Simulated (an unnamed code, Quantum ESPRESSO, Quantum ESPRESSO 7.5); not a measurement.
# STM maps of honeycomb AlP, 1 layer

Wanted: constant-height and constant-current maps of honeycomb AlP, 1 layer.

Calculated with Quantum ESPRESSO 7.5; plane-wave DFT, PBE, GBRV ultrasoft pseudopotentials (geometry and cross-check by the unnamed code with PAW datasets; geometry under PBE).

**1. Starting point**

The cell holds 2 atoms: 1 P and 1 Al. Cell: a = 3.940 Å, b = 3.940 Å, c = 16.300 Å, α = 90.0°, β = 90.0°, γ = 120.0°. It derives from AlP. Vacuum lies along c.

This sheet is a model structure: its symmetry is held, and its stability is not tested here.

**2. Relaxation with the unnamed code**

The geometry comes first, from a plane-wave PAW code, so that the later runs on this slab share one structure.

Contents of input.yaml:

```yaml
crystal:
  lattice:
    - [3.94, 0.0, 0.0]
    - [-1.97, 3.4121400909, 0.0]
    - [0.0, 0.0, 16.3]
  atoms:
    - { symbol: P, position: [0.6666666667, 0.3333333333, 0.490797546] }
    - { symbol: Al, position: [0.3333333333, 0.6666666667, 0.509202454] }
kpoints:
  mp_grid: { grid: [12, 12, 1] }
hamiltonian:
  xc: pbe
scf:
  occupations: { method: fermi_dirac, width: 0.05 }
  convergence: { dr2_threshold: 1.0e-08 }
relax:
  f_tol: 0.02
output:
  write_potential: true
  write_density: true
  volumetric_format: npy
```

Started as:

```sh
dft run input.yaml --threads 2 --pin off --max-ram 4096MiB --backend cpu --events-out ev --progress --plain --runs-dir out
```

Numbers of over 12 decimals in the logs are rounded to 6 here.

The program printed:

```text
Engine: dft, x86_64-unknown-linux-gnu
Pseudopotentials: kind: paw
Pseudopotential: P, paw, valence charge 5, recommended cutoff 420 eV (normal), P.paw
Pseudopotential: Al, paw, valence charge 3, recommended cutoff 420 eV (normal), Al.paw
Functional definition: PBE
  parameter kappa = 0.804
  parameter beta = 0.066725
  exchange = pbe_x(kappa = kappa, mu = beta*pi^2/3)
  correlation = pbe_c(beta = beta)
Crystal: 2 atoms, lattice volume = 219.134 Å³
Basis set: ecut = 420 eV, 4363 PW (Γ), exchange–correlation on 54×54×240 points (8 copies of the dense FFT grid, shifted against one another)
Bands: 8, of which v1, the nominal top of the filled ones, is band 4 counted from 1 (3 counted from 0)
Symmetry: 6 space group operations
Space group: P3m1 (ITA 156), of the structure as read, at distance tolerance 6.0e-5 Å
k-points: 19 of 144 (time reversal used)
Non-local potential: P, projectors of the file, l = 0: 2, l = 1: 2, l = 2: 2
Non-local potential: Al, projectors of the file, l = 0: 2, l = 1: 2, l = 2: 1
PAW form: soft (Blöchl's): semilocal exchange-correlation on the pseudo side does not see the compensation charge
PAW one-centre angular grid: P, 110 points (default); XC on 64 Gauss nodes
PAW one-centre angular grid: Al, 110 points (default); XC on 64 Gauss nodes
Initial density: superposition of atomic densities (neutral atoms: chi_scale 0, normalization atom), corrected by the library's trained network
Initial wavefunctions: pseudopotential atomic-orbital guess
Functional: x = pbe(κ = 0.804, μ = 0.219515), c = pbe(β = 0.066725)
SCF iter   1: F=—  HF=-1293.383310 eV  |F-HF|=—  |Δ(HF+E_count)|=         —  Δρ=1.71e-3  dr2=1.23e-2  ethr=1.77e-3  ⟨swp⟩=8.7  Hψ=1706  notcnv=0
preconditioner: auto → none  [insulator: Δε(μ)=2.261 eV  Ē_g=8.731 eV  σ=0.050 eV  W_gap=1.00  n_scr=8 (ndim 8)  ℏωp=7.1 eV  f_vac=0.677  D(μ)=0.00/eV (n_scr^D=0)  ε∞_Penn≈1.7]
SCF iter   2: F=—  HF=-1293.382551 eV  |F-HF|=—  |Δ(HF+E_count)|=   7.60e-4  Δρ=5.84e-4  dr2=1.04e-3  ethr=1.54e-4  ⟨swp⟩=2.8  Hψ=447  notcnv=0
SCF iter   3: F=—  HF=-1293.382928 eV  |F-HF|=—  |Δ(HF+E_count)|=   3.77e-4  Δρ=2.47e-4  dr2=1.80e-4  ethr=1.30e-5  ⟨swp⟩=2.8  Hψ=286  notcnv=0
SCF iter   4: F=—  HF=-1293.383140 eV  |F-HF|=—  |Δ(HF+E_count)|=   2.12e-4  Δρ=6.19e-5  dr2=3.32e-5  ethr=2.26e-6  ⟨swp⟩=3.1  Hψ=290  notcnv=0
SCF iter   5: F=—  HF=-1293.383149 eV  |F-HF|=—  |Δ(HF+E_count)|=   9.61e-6  Δρ=2.84e-5  dr2=7.84e-6  ethr=4.14e-7  ⟨swp⟩=2.3  Hψ=202  notcnv=0
SCF iter   6: F=—  HF=-1293.383151 eV  |F-HF|=—  |Δ(HF+E_count)|=   2.03e-6  Δρ=1.02e-5  dr2=5.70e-7  ethr=9.80e-8  ⟨swp⟩=2.4  Hψ=188  notcnv=0
SCF iter   7: F=—  HF=-1293.383152 eV  |F-HF|=—  |Δ(HF+E_count)|=   4.87e-7  Δρ=2.03e-6  dr2=2.62e-8  ethr=7.13e-9  ⟨swp⟩=2.9  Hψ=229  notcnv=0
SCF iter   8: F=-1293.383152 eV  HF=-1293.383152 eV  |F-HF|=5.75e-11  |Δ(HF+E_count)|=   1.59e-8  Δρ=2.00e-7  dr2=1.18e-10  ethr=1.25e-10  ⟨swp⟩=9.8  Hψ=843  notcnv=0
SCF 1 converged in 8 iterations: F = -1293.383152 eV  dr2 = 1.18e-10
  greatest PAW one-centre occupation: 0.781 electrons in one spin orbital (limit 2), on the P atom at site 0 (counted from 0), in its partial waves of l = 0
relax step   1: F+E_penalty+E_count = -1293.38315179 eV  Δ(F+E_penalty+E_count) = +0.000e0 eV  max|allowed force component| = 1.285e-1 eV/Å  Δτ_max = 0.0000 Å  (8 SCF iters, accepted)
Initial density: handed on by an earlier stage of this run
Initial wavefunctions: those handed on with the density
iter 1 solved again at ethr=6.32e-6 eV; its pass at ethr=3.10e-3 eV (dr2=5.05e-4 eV) is discarded
SCF iter   1: F=—  HF=-1293.386706 eV  |F-HF|=—  |Δ(HF+E_count)|=         —  Δρ=2.48e-4  dr2=5.36e-4  ethr=6.32e-6  ⟨swp⟩=3.2  Hψ=966  notcnv=0
preconditioner: auto → none  [insulator: Δε(μ)=2.312 eV  Ē_g=8.758 eV  σ=0.050 eV  W_gap=1.00  n_scr=8 (ndim 8)  ℏωp=7.1 eV  f_vac=0.675  D(μ)=0.00/eV (n_scr^D=0)  ε∞_Penn≈1.7]
SCF iter   2: F=—  HF=-1293.386659 eV  |F-HF|=—  |Δ(HF+E_count)|=   4.77e-5  Δρ=1.67e-4  dr2=2.47e-4  ethr=6.32e-6  ⟨swp⟩=2.3  Hψ=201  notcnv=0
SCF iter   3: F=—  HF=-1293.386608 eV  |F-HF|=—  |Δ(HF+E_count)|=   5.11e-5  Δρ=7.96e-5  dr2=1.79e-5  ethr=3.09e-6  ⟨swp⟩=2.0  Hψ=188  notcnv=0
SCF iter   4: F=—  HF=-1293.386619 eV  |F-HF|=—  |Δ(HF+E_count)|=   1.15e-5  Δρ=2.84e-5  dr2=1.52e-6  ethr=2.23e-7  ⟨swp⟩=2.5  Hψ=223  notcnv=0
SCF iter   5: F=—  HF=-1293.386625 eV  |F-HF|=—  |Δ(HF+E_count)|=   6.16e-6  Δρ=6.28e-6  dr2=6.48e-8  ethr=1.91e-8  ⟨swp⟩=2.9  Hψ=232  notcnv=0
SCF iter   6: F=-1293.386625 eV  HF=-1293.386625 eV  |F-HF|=6.79e-10  |Δ(HF+E_count)|=   7.11e-8  Δρ=6.33e-7  dr2=1.17e-9  ethr=1.25e-10  ⟨swp⟩=10.1  Hψ=864  notcnv=0
SCF 2 converged in 6 iterations: F = -1293.386625 eV  dr2 = 1.17e-9
  greatest PAW one-centre occupation: 0.780 electrons in one spin orbital (limit 2), on the P atom at site 0 (counted from 0), in its partial waves of l = 0
relax step   2: F+E_penalty+E_count = -1293.38662542 eV  Δ(F+E_penalty+E_count) = -3.474e-3 eV  max|allowed force component| = 9.969e-2 eV/Å  Δτ_max = 0.0153 Å  (6 SCF iters, accepted)
SCF iter   1: F=—  HF=-1293.394798 eV  |F-HF|=—  |Δ(HF+E_count)|=         —  Δρ=8.61e-4  dr2=7.22e-3  ethr=8.94e-4  ⟨swp⟩=4.9  Hψ=894  notcnv=0
preconditioner: auto → none  [insulator: Δε(μ)=2.325 eV  Ē_g=8.816 eV  σ=0.050 eV  W_gap=1.00  n_scr=8 (ndim 8)  ℏωp=7.1 eV  f_vac=0.677  D(μ)=0.00/eV (n_scr^D=0)  ε∞_Penn≈1.6]
SCF iter   2: F=—  HF=-1293.394082 eV  |F-HF|=—  |Δ(HF+E_count)|=   7.17e-4  Δρ=5.92e-4  dr2=3.19e-3  ethr=9.03e-5  ⟨swp⟩=2.7  Hψ=429  notcnv=0
SCF iter   3: F=—  HF=-1293.393391 eV  |F-HF|=—  |Δ(HF+E_count)|=   6.90e-4  Δρ=2.85e-4  dr2=1.90e-4  ethr=3.99e-5  ⟨swp⟩=2.0  Hψ=188  notcnv=0
SCF iter   4: F=—  HF=-1293.393458 eV  |F-HF|=—  |Δ(HF+E_count)|=   6.66e-5  Δρ=7.99e-5  dr2=1.35e-5  ethr=2.38e-6  ⟨swp⟩=2.7  Hψ=219  notcnv=0
SCF iter   5: F=—  HF=-1293.393498 eV  |F-HF|=—  |Δ(HF+E_count)|=   4.04e-5  Δρ=1.62e-5  dr2=5.22e-7  ethr=1.69e-7  ⟨swp⟩=2.4  Hψ=227  notcnv=0
SCF iter   6: F=—  HF=-1293.393505 eV  |F-HF|=—  |Δ(HF+E_count)|=   6.78e-6  Δρ=2.52e-6  dr2=1.84e-8  ethr=6.52e-9  ⟨swp⟩=2.2  Hψ=219  notcnv=0
SCF iter   7: F=-1293.393505 eV  HF=-1293.393505 eV  |F-HF|=3.32e-10  |Δ(HF+E_count)|=   1.54e-8  Δρ=4.96e-7  dr2=3.69e-10  ethr=1.25e-10  ⟨swp⟩=10.0  Hψ=864  notcnv=0
SCF 3 converged in 7 iterations: F = -1293.393505 eV  dr2 = 3.69e-10
  greatest PAW one-centre occupation: 0.778 electrons in one spin orbital (limit 2), on the P atom at site 0 (counted from 0), in its partial waves of l = 0
relax step   3: F+E_penalty+E_count = -1293.39350513 eV  Δ(F+E_penalty+E_count) = -6.880e-3 eV  max|allowed force component| = 3.253e-2 eV/Å  Δτ_max = 0.0558 Å  (7 SCF iters, accepted)
SCF iter   1: F=—  HF=-1293.396669 eV  |F-HF|=—  |Δ(HF+E_count)|=         —  Δρ=8.12e-4  dr2=7.21e-3  ethr=8.84e-4  ⟨swp⟩=4.9  Hψ=883  notcnv=0
preconditioner: auto → none  [insulator: Δε(μ)=2.319 eV  Ē_g=8.846 eV  σ=0.050 eV  W_gap=1.00  n_scr=8 (ndim 8)  ℏωp=7.1 eV  f_vac=0.677  D(μ)=0.00/eV (n_scr^D=0)  ε∞_Penn≈1.6]
SCF iter   2: F=—  HF=-1293.396007 eV  |F-HF|=—  |Δ(HF+E_count)|=   6.62e-4  Δρ=5.83e-4  dr2=3.25e-3  ethr=9.01e-5  ⟨swp⟩=2.6  Hψ=426  notcnv=0
SCF iter   3: F=—  HF=-1293.395276 eV  |F-HF|=—  |Δ(HF+E_count)|=   7.31e-4  Δρ=2.76e-4  dr2=1.61e-4  ethr=4.06e-5  ⟨swp⟩=2.0  Hψ=188  notcnv=0
SCF iter   4: F=—  HF=-1293.395355 eV  |F-HF|=—  |Δ(HF+E_count)|=   7.90e-5  Δρ=5.02e-5  dr2=5.87e-6  ethr=2.01e-6  ⟨swp⟩=2.8  Hψ=243  notcnv=0
SCF iter   5: F=—  HF=-1293.395389 eV  |F-HF|=—  |Δ(HF+E_count)|=   3.37e-5  Δρ=1.06e-5  dr2=3.00e-7  ethr=7.34e-8  ⟨swp⟩=2.1  Hψ=220  notcnv=0
SCF iter   6: F=—  HF=-1293.395389 eV  |F-HF|=—  |Δ(HF+E_count)|=   1.84e-7  Δρ=2.73e-6  dr2=1.88e-8  ethr=3.75e-9  ⟨swp⟩=2.3  Hψ=221  notcnv=0
SCF iter   7: F=-1293.395389 eV  HF=-1293.395389 eV  |F-HF|=5.15e-10  |Δ(HF+E_count)|=   1.05e-8  Δρ=4.64e-7  dr2=2.67e-10  ethr=1.25e-10  ⟨swp⟩=9.8  Hψ=848  notcnv=0
SCF 4 converged in 7 iterations: F = -1293.395389 eV  dr2 = 2.67e-10
  greatest PAW one-centre occupation: 0.777 electrons in one spin orbital (limit 2), on the P atom at site 0 (counted from 0), in its partial waves of l = 0
relax step   4: F+E_penalty+E_count = -1293.39538910 eV  Δ(F+E_penalty+E_count) = -1.884e-3 eV  max|allowed force component| = 5.972e-3 eV/Å  Δτ_max = 0.0552 Å  (7 SCF iters, accepted)
NSCF: frozen V_eff on 19 k-points
the band table was solved once a step of the walk had ended and its energy, with any forces and stress, was formed, with the checks that follow a solve (1860 applications of the Hamiltonian). They found nothing against the state; the energy, forces and stress were not computed again (output.eigenvalues in the input reference)
SCF converged after 7 iterations
Free energy (F): -1293.395389 eV
Harris-Foulkes:  -1293.395389 eV  (|F-HF|=5.15e-10)
Internal energy: -1293.395389 eV  (E = F + TS)
E sigma→0 (E₀):  -1293.395389 eV
Fermi energy:    -2.242132 eV
--- Per-component energies (eV) ---
  E_band       = -60.603739
  E_kinetic    = 91.435824
  E_local      = -965.151791  (includes V_loc(G=0)·N_el)
  E_nonlocal   = 44.743052
  E_hartree    = 433.814381
  E_xc         = -100.000972
  E_vxc        = -87.908536  (∫ρ·V_xc dr)
  E_paw        = -1036.882677  (= ΣΔE_a)
  E_vpaw       = -11.351052  (= ΣTr[D̂ρ^β])
  E_aug_tail   = 0.000001  (compensation charges beyond the density's cutoff)
  E_ewald      = 238.646793
  E_smearing   = -0.000000  (= −TS)
  E_closure    = -0.000000  (closes the sum)
  Σ components = -1293.395389   (vs F -1293.395389, Δ=0.00e0)
--- Forces (eV/Å), atoms counted from 1 ---
  atom   1  P      0.00000000     0.00000000     0.00598105
  atom   2  Al     0.00000000    -0.00000000    -0.00596290
  max |Σ_I F_I| component: 1.82e-5 eV/Å
--- Band table (eV; the first three rows and the last of 19) ---
  k-point 0: bands = ["-13.9743", "-5.2789", "-4.3442", "-4.3442", "-1.0796", "1.0017", "1.1524", "1.1524"]
  k-point 1: bands = ["-13.9125", "-5.2114", "-4.8127", "-4.4338", "-0.7120", "0.9977", "1.2069", "1.3943"]
  k-point 2: bands = ["-13.7324", "-5.7810", "-5.0085", "-4.6544", "-0.3089", "0.9537", "1.7475", "1.8176"]
  k-point 18: bands = ["-12.4661", "-8.4465", "-6.8732", "-3.3947", "-0.7449", "2.0023", "2.4700", "2.9241"]
--- Relaxed structure (4 steps of the walk, 4 accepted, 0 SCFs on fresh bases) ---
  F+E_penalty+E_count = -1293.39538910 eV   max|allowed force component| = 5.972e-3 eV/Å
  atoms:
    - { symbol: P, position: [0.666667, 0.333333, 0.498545] }
    - { symbol: Al, position: [0.333333, 0.666667, 0.501455] }
```

Wall time 5.8 s (2 threads of Intel Xeon Platinum 8375C at 2.90GHz (Ice Lake), shared host); peak memory 0.46 GiB; 11 s of CPU time.

Step by step:

```tsv
step	energy less that of the first step (eV)	largest force component (eV/Å)
1	0.0000	0.1285
2	-0.0035	0.0997
3	-0.0104	0.0325
4	-0.0122	0.0060
```

Forces are held to the 6 operations that the run works with; a distortion that breaks them can't arise in this run.

The atoms that moved most (Å):

```tsv
atom	dx	dy	dz	length
P1	0.000	0.000	0.126	0.126
Al2	0.000	0.000	-0.126	0.126
```

The relaxed structure:

```cif
data_structure
_symmetry_space_group_name_H-M 'P 1'
_symmetry_Int_Tables_number 1
_cell_length_a 3.9400
_cell_length_b 3.9400
_cell_length_c 16.3000
_cell_angle_alpha 90.000
_cell_angle_beta 90.000
_cell_angle_gamma 120.000
_cell_volume 219.13
loop_
_atom_site_label
_atom_site_type_symbol
_atom_site_fract_x
_atom_site_fract_y
_atom_site_fract_z
_atom_site_occupancy
P1 P 0.66667 0.33333 0.49855 1
Al2 Al 0.33333 0.66667 0.50145 1
```

The relaxation lowers the energy by 6 meV an atom.

Numbers from this step:

| Quantity | Value |
| --- | --- |
| free energy | -1293.3954 eV |
| Fermi energy | -2.242 eV |
| gap by band count | 2.315 eV |
| symmetry operations | 6 |

(Continued in part 2 of 3.)

[Logs are printed without paths, hosts, clocks, repeated set-up lines and the standing remarks that a program may print on its own settings, such as how far it seeks lower states.]

[Hosts, paths, dates, database ids (printed as entryN), source tags and the programs' standing remarks are cut or masked in the printed files.]

[Maps of the electrostatic potential energy from the unnamed code leave out the sawtooth potential of an applied field or a dipole correction, so their vacuum need not be flat; planar profiles and work functions include it.]
